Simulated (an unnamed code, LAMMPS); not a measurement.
# Glassy 76SiO2-24K2O (mol %) (114 atoms): a short ab initio trajectory, part 2 of 3

How do the atoms of glassy 76SiO2-24K2O (mol %) (114 atoms) move, and what local order do they keep?

unnamed code; Kohn-Sham DFT, PBE, PAW (set soft_2), plane waves.

The cell: 29 Si, 18 K and 67 O. The quench rate of 25 K/ps is orders of magnitude faster than experiment. The network of bonds at the start is that of the classical potential that made the cell. Only the Γ point is sampled, in a cell whose shortest periodic width is 12 Å.

So far: The structure; The classical run that made the cell; Dynamics at 300 K.

### Step 3. Dynamics at 300 K (continued)

The trajectory, sampled:

| time (fs) | T (K) | potential (meV/atom) | conserved (meV/atom) |
| --- | --- | --- | --- |
| 0.0 | 300 | 0.0 | 0.00 |
| 8.0 | 385 | -10.9 | -0.04 |
| 16.0 | 428 | -16.7 | -0.05 |
| 23.0 | 336 | -5.2 | -0.02 |
| 31.0 | 273 | 2.5 | 0.00 |
| 39.0 | 328 | -4.9 | -0.04 |
| 47.0 | 378 | -11.8 | -0.03 |
| 55.0 | 383 | -13.2 | -0.05 |
| 62.0 | 304 | -3.7 | -0.01 |
| 70.0 | 334 | -8.2 | -0.05 |
| 78.0 | 337 | -9.4 | -0.03 |
| 86.0 | 354 | -12.4 | -0.05 |
| 94.0 | 316 | -8.3 | -0.02 |
| 101.0 | 337 | -11.6 | -0.05 |
| 109.0 | 321 | -10.3 | -0.04 |
| 117.0 | 324 | -11.3 | -0.04 |

Mean square displacement from the first frame to the last: Si 0.035 Å², K 0.13 Å², O 0.070 Å².

The mean square displacement by time lag:

| time lag (fs) | K (Å²) | O (Å²) | Si (Å²) |
| --- | --- | --- | --- |
| 1.0 | 1.8e-5 | 5.2e-5 | 3.4e-5 |
| 3.0 | 1.6e-4 | 4.7e-4 | 3.1e-4 |
| 5.0 | 4.4e-4 | 0.00128 | 8.4e-4 |
| 8.0 | 0.00111 | 0.00316 | 0.00204 |
| 13.0 | 0.00291 | 0.00756 | 0.00476 |
| 15.0 | 0.00385 | 0.00955 | 0.00593 |
| 17.0 | 0.00492 | 0.0116 | 0.00707 |
| 20.0 | 0.00673 | 0.0146 | 0.00864 |
| 22.0 | 0.00808 | 0.0165 | 0.00956 |
| 25.0 | 0.0103 | 0.0192 | 0.0107 |
| 27.0 | 0.0119 | 0.0209 | 0.0113 |
| 32.0 | 0.0163 | 0.0249 | 0.0125 |
| 34.0 | 0.0183 | 0.0264 | 0.0128 |
| 37.0 | 0.0213 | 0.0286 | 0.0132 |
| 39.0 | 0.0234 | 0.0299 | 0.0135 |
| 42.0 | 0.0267 | 0.0319 | 0.0139 |
| 44.0 | 0.0289 | 0.0331 | 0.0142 |
| 46.0 | 0.0312 | 0.0342 | 0.0145 |
| 51.0 | 0.0373 | 0.0367 | 0.0154 |
| 54.0 | 0.0410 | 0.0379 | 0.0161 |
| 56.0 | 0.0435 | 0.0386 | 0.0166 |
| 59.0 | 0.0474 | 0.0397 | 0.0174 |

Over the second half of 117 fs the temperature averages 329 K with swings of 16 K r.m.s. The conserved energy stays within 0.075 meV/atom, peak to peak. From first frame to last K has the largest mean square displacement, 0.13 Å² at the end; the farthest move is 0.61 Å. The count of bonds goes from 223 in the first frame to 225 in the last, by one set of cutoffs: 5 pairs passed out of them and 7 came within. The run spans 0.12 ps, too short for its means to be equilibrium values.

### Step 4. Local order late in the run

The g(r) is a mean over the second half; what follows it is taken at the last frame.

Density 2.35 g/cm³, 16.03 Å³ an atom.

Mean of 16 frames. g(r), total and by pair (bins of 0.2 Å):

| r (Å) | total | O-O | O-Si | O-K | Si-Si | Si-K | K-K |
| --- | --- | --- | --- | --- | --- | --- | --- |
| 1.50 | 1.02 | 0.00 | 3.42 | 0.00 | 0.00 | 0.00 | 0.00 |
| 1.70 | 3.79 | 0.00 | 12.68 | 0.00 | 0.00 | 0.00 | 0.00 |
| 1.90 | 0.02 | 0.00 | 0.06 | 0.00 | 0.00 | 0.00 | 0.00 |
| 2.10 | 0.00 | 0.00 | 0.00 | 0.00 | 0.00 | 0.00 | 0.00 |
| 2.30 | 0.02 | 0.00 | 0.00 | 0.10 | 0.00 | 0.00 | 0.00 |
| 2.50 | 0.92 | 1.75 | 0.00 | 1.65 | 0.00 | 0.00 | 0.00 |
| 2.70 | 2.39 | 5.62 | 0.00 | 2.38 | 0.04 | 0.00 | 0.00 |
| 2.90 | 0.68 | 0.68 | 0.01 | 1.60 | 2.23 | 0.05 | 0.00 |
| 3.10 | 0.87 | 0.40 | 0.30 | 1.33 | 5.44 | 0.51 | 0.08 |
| 3.30 | 0.83 | 0.60 | 0.71 | 0.83 | 1.24 | 1.80 | 1.32 |
| 3.50 | 0.97 | 0.62 | 1.21 | 0.49 | 0.00 | 3.17 | 1.88 |
| 3.70 | 1.13 | 0.78 | 1.67 | 0.85 | 0.11 | 1.69 | 2.42 |
| 3.90 | 1.06 | 0.76 | 1.56 | 0.71 | 0.25 | 1.50 | 2.39 |
| 4.10 | 1.15 | 0.82 | 1.92 | 0.75 | 0.94 | 0.81 | 1.16 |
| 4.30 | 1.13 | 0.75 | 1.75 | 0.77 | 1.29 | 1.10 | 1.33 |
| 4.50 | 0.82 | 0.81 | 0.69 | 0.91 | 1.15 | 0.75 | 1.48 |
| 4.70 | 0.97 | 1.17 | 0.76 | 1.10 | 0.97 | 0.62 | 0.97 |
| 4.90 | 1.21 | 1.57 | 0.65 | 1.74 | 1.34 | 0.54 | 0.65 |
| 5.10 | 1.06 | 1.54 | 0.59 | 1.12 | 1.01 | 0.61 | 1.09 |
| 5.30 | 0.94 | 1.32 | 0.67 | 0.75 | 1.01 | 0.69 | 1.04 |
| 5.50 | 0.90 | 0.73 | 1.04 | 0.96 | 1.14 | 0.72 | 0.97 |
| 5.70 | 0.89 | 0.77 | 1.19 | 0.65 | 1.04 | 0.82 | 0.64 |
| 5.90 | 0.98 | 0.86 | 1.00 | 0.98 | 1.09 | 1.27 | 1.07 |

Bonds by pair of elements; cutoffs follow the first minimum of g(r), held within bounds set by covalent radii, and pairs that aren't listed don't count as bonded:

| pair A-B | cutoff (Å) | bonds | mean length (Å) | spread (Å) | shortest (Å) | B about A | A about B |
| --- | --- | --- | --- | --- | --- | --- | --- |
| O-Si | 2.16 | 116 | 1.65 | 0.056 | 1.52 | 1.73 | 4 |
| O-K | 3.48 | 109 | 2.90 | 0.267 | 2.47 | 1.63 | 6.06 |

How many atoms have how many bonded neighbours:

| element | mean | 2 | 3 | 4 | 5 | 6 | 7 | 8 |
| --- | --- | --- | --- | --- | --- | --- | --- | --- |
| K | 6.06 | 0 | 0 | 1 | 4 | 7 | 5 | 1 |
| O | 3.36 | 12 | 29 | 16 | 10 | 0 | 0 | 0 |
| Si | 4 | 0 | 0 | 29 | 0 | 0 | 0 | 0 |

Bond angles, per cent of each kind in bins of 5°:

| angle (°) | O-K-O | O-Si-O | K-O-Si | K-O-K | Si-O-Si |
| --- | --- | --- | --- | --- | --- |
| 45–50 | 3.5 | 0.0 | 0.0 | 0.0 | 0.0 |
| 50–55 | 12.3 | 0.0 | 0.0 | 0.0 | 0.0 |
| 55–60 | 3.5 | 0.0 | 0.0 | 0.0 | 0.0 |
| 60–65 | 0.4 | 0.0 | 0.6 | 1.2 | 0.0 |
| 65–70 | 1.1 | 0.0 | 0.6 | 8.4 | 0.0 |
| 70–75 | 1.8 | 0.0 | 0.6 | 4.8 | 0.0 |
| 75–80 | 6.0 | 0.0 | 4.9 | 15.7 | 0.0 |
| 80–85 | 6.7 | 0.0 | 6.8 | 4.8 | 0.0 |
| 85–90 | 7.0 | 0.0 | 12.9 | 9.6 | 0.0 |
| 90–95 | 7.4 | 0.0 | 10.4 | 9.6 | 0.0 |
| 95–100 | 5.3 | 4.6 | 8.6 | 4.8 | 0.0 |
| 100–105 | 6.7 | 18.4 | 6.8 | 6.0 | 0.0 |
| 105–110 | 4.6 | 35.1 | 9.2 | 3.6 | 0.0 |
| 110–115 | 4.2 | 24.7 | 7.4 | 4.8 | 0.0 |
| 115–120 | 1.8 | 12.6 | 6.8 | 3.6 | 2.0 |
| 120–125 | 5.6 | 4.6 | 4.3 | 4.8 | 10.2 |
| 125–130 | 2.8 | 0.0 | 6.1 | 0.0 | 18.4 |
| 130–135 | 3.5 | 0.0 | 6.1 | 1.2 | 14.3 |
| 135–140 | 3.2 | 0.0 | 1.8 | 2.4 | 16.3 |
| 140–145 | 2.5 | 0.0 | 3.1 | 3.6 | 12.2 |
| 145–150 | 2.8 | 0.0 | 0.6 | 1.2 | 6.1 |
| 150–155 | 2.8 | 0.0 | 1.2 | 4.8 | 4.1 |
| 155–160 | 2.5 | 0.0 | 0.6 | 1.2 | 6.1 |
| 160–165 | 0.7 | 0.0 | 0.6 | 1.2 | 6.1 |
| 165–170 | 0.4 | 0.0 | 0.0 | 2.4 | 2.0 |
| 170–175 | 0.7 | 0.0 | 0.0 | 0.0 | 2.0 |
| 175–180 | 0.4 | 0.0 | 0.0 | 0.0 | 0.0 |

Bond angles (no mean is given where the spread exceeds 20°):

| angle | count | mean (°) | spread (°) |
| --- | --- | --- | --- |
| O-K-O | 284 | - | - |
| O-Si-O | 174 | 109 | 5.7 |
| K-O-Si | 163 | 106 | 19.9 |
| K-O-K | 83 | - | - |
| Si-O-Si | 49 | 139 | 13.3 |

Oxygen atoms by the number of network formers (Si, P, Ge, B, Al, As, Ga) bound to them:

| network formers bound to O | O atoms | per cent |
| --- | --- | --- |
| 0 | 0 | 0 |
| 1 | 18 | 26.9 |
| 2 | 49 | 73.1 |

Network units: each former by its oxygen neighbours and how many of them bridge to another former:

| former | O neighbours | bridging O | atoms |
| --- | --- | --- | --- |
| Si | 4 | 2 | 3 |
| Si | 4 | 3 | 12 |
| Si | 4 | 4 | 14 |

Bond length by coordination (bonds to H left out):

| element | coordination | atoms | mean bond length (Å) |
| --- | --- | --- | --- |
| K | 4 | 1 | 2.91 |
| K | 5 | 4 | 2.86 |
| K | 6 | 7 | 2.90 |
| K | 7 | 5 | 2.90 |
| K | 8 | 1 | 2.94 |
| O | 2 | 12 | 1.68 |
| O | 3 | 29 | 2.09 |
| O | 4 | 16 | 2.42 |
| O | 5 | 10 | 2.59 |

Rings of the network by King's shortest-path rule, up to 12 atoms, one path for each pair of neighbours; H, halogens, alkali and alkaline-earth atoms are left out, and the last column divides by all other atoms, bonded or not:

| ring size (atoms) | rings | per network atom |
| --- | --- | --- |
| 6 | 1 | 0.01 |
| 8 | 6 | 0.062 |
| 10 | 6 | 0.062 |
| 12 | 15 | 0.156 |

First main peaks of g(r), for some of the pairs, lie near 2.7 Å (O-O), 1.6 Å (O-Si), 2.6 Å (O-K), 3.1 Å (Si-Si) and 3.5 Å (Si-K). Counting bonds as in the table, 39 % of K atoms have 6, 43 % of O atoms have 3 and all Si atoms have 4 bonded neighbours. 73 % of the oxygens bridge two formers (Si) and 27 % are non-bridging. The commonest Si unit has 4 oxygens, 4 of them shared with other formers (14 of 29 atoms). Rings of 12 atoms are the most common (54 % of those counted); sizes run from 6 to 12, where the search stops.

Measured cost: 27 min on 4 threads of Arm Neoverse V1, shared host (unnamed code, dynamics of 117 steps, PBE, K18Si29O67, 114 atoms, k-mesh 1×1×1, cutoff 420 eV).

(Part 2 of 3 ends here.)

[Hosts, paths, dates, database ids (printed as entryN), source tags and the programs' standing remarks are cut or masked in the printed files.]
